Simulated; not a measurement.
Entries from a set of simulations; values are calculated unless marked as measured. Some values are withheld and marked by numbers in brackets.

**Ga2STe monolayer in a perpendicular field**

The cell holds 4 atoms: 1 Te, 2 Ga and 1 S. Cell: a = 3.849 Å, b = 3.849 Å, c = 22.799 Å, α = 90.0°, β = 90.0°, γ = 120.0°. Vacuum lies along c.

```
Te Ga S
1.0
     3.84867    0.00000    0.00000
    -1.92434    3.33305    0.00000
     0.00000    0.00000   22.79915
Te Ga S
1 2 1
Direct
  0.33333 0.66667 0.39475
  0.00000 0.00000 0.45552
  0.00000 0.00000 0.56274
  0.33333 0.66667 0.60525
```

- method: plane-wave DFT, PBE-D3(BJ), built-in PAW (and 1 further level or step)
- program: unnamed code
- settings of one run: cutoff 420 eV, 12×12×1 k-mesh, smearing width 0.02585 eV, 1 layers, stack Ga2STe monolayer
- cost: 4 runs, 4.9 min in all on 2 threads of Arm Neoverse N1, shared host (the runs of this entry)
- notes: The program’s warnings: xc potential rough in thin density. Semilocal functionals give gaps that are too small, and excitons are not included. Spin-orbit coupling is left out, which matters for the bands of elements this heavy.
- gap without field: 0.894 eV
- ionisation energy, upper face: 5.34 eV
- electron affinity, upper face: 4.45 eV
- step between the vacuum levels: [1]
- equivalent conductor thickness, atoms held: 6.88 Å

Q: Give the missing entries.

[1] step between the vacuum levels (Ga2STe monolayer): 0.600 eV. The two faces differ: the vacuum level above lies 0.60 eV higher than the one below.

[Logs are printed without paths, hosts, clocks, repeated set-up lines and the standing remarks that a program may print on its own settings, such as how far it seeks lower states.]

[Hosts, paths, dates, database ids (printed as entryN), source tags and the programs' standing remarks are cut or masked in the printed files.]

[Maps of the electrostatic potential energy from the program leave out the sawtooth potential of an applied field or a dipole correction, so their vacuum need not be flat; planar profiles and work functions include it.]
